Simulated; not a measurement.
# A thicker film of Li2S (111) from two thinner ones

In a field along its normal an insulating film takes a dipole p. Written as a length, p/(ε₀AE), it should grow by 1 − 1/ε for each ångström added.

**Method.** Plane waves with PAW datasets (the program's set soft_2), PBE; antifluorite films relaxed at a bulk in-plane lattice constant near the measured one, then held in weak fields of both signs with a dipole correction (A is the cell's area, E the outer field).

```tsv
run	distance between the outer atoms (Å)	p/(ε₀AE) (Å)
2 units	4.607	5.497
3 units	7.899	7.943
5 units	14.480	?
```

**Question.** What value belongs in the row marked “?”, and how far can the other rows tell?

Two rows fix a line: slope = (7.943 − 5.497) / (7.899 − 4.607) = 0.7430, intercept 2.0740. That slope means ε = 1/(1 − 0.7430) = 3.89. At 14.480 it gives 0.7430 × 14.480 + 2.0740 = 12.833 Å, beyond the rows fitted. Rounding of the rows alone allows about ±0.004 Å there; two rows can't show whether the line holds.

The run itself gives 12.822 Å: a miss of −0.011 Å, or 0.1 % of the value. The length is met to within 1 %, though ε is more sensitive than the length: the two thickest films give ε = 3.87.

Caveats: This is the electronic response alone. A unit is one step of the cut along the normal (a plane, a pair of planes or a cell), and the layers relax along it, away from their bulk spacing where the functional's lattice constant differs from the one held.

Wall times in the study that this comes from, which may hold more runs than are used here (Li2S), all on 4 threads of Arm Neoverse V2, shared host:

| run | level | atoms | k-mesh | cutoff | runs | wall time |
| --- | --- | --- | --- | --- | --- | --- |
| relaxation of atoms | PBE | 6 | 6×6×1 | 420 eV | 3 | 3 to 6.4 s each |
| SCF | PBE | 6 | 6×6×1 | 420 eV | 2 | 1.5 to 1.6 s each |
| relaxation of atoms | PBE | 9 | 6×6×1 | 420 eV | 3 | 4.5 to 11 s each |
| SCF | PBE | 9 | 6×6×1 | 420 eV | 2 | 2.5 s each |
| relaxation of atoms and DOS | PBE | 15 | 6×6×1 | 420 eV | 1 | 23 s |
| SCF | PBE | 15 | 6×6×1 | 420 eV | 2 | 5.4 to 5.5 s each |
| relaxation of atoms | PBE | 15 | 6×6×1 | 420 eV | 2 | 9.5 s each |
| SCF and bands | PBE | 3 | 8×8×8 | 420 eV | 1 | 0.68 s |
| align-bands (post-processing) | PBE | 15 | – | – | 2 | 0.05 to 0.06 s each |
| SCF | HSE06 | 3 | 6×6×6 | 420 eV | 1 | 3.8 s |

[Logs are printed without paths, hosts, clocks, repeated set-up lines and the standing remarks that a program may print on its own settings, such as how far it seeks lower states.]
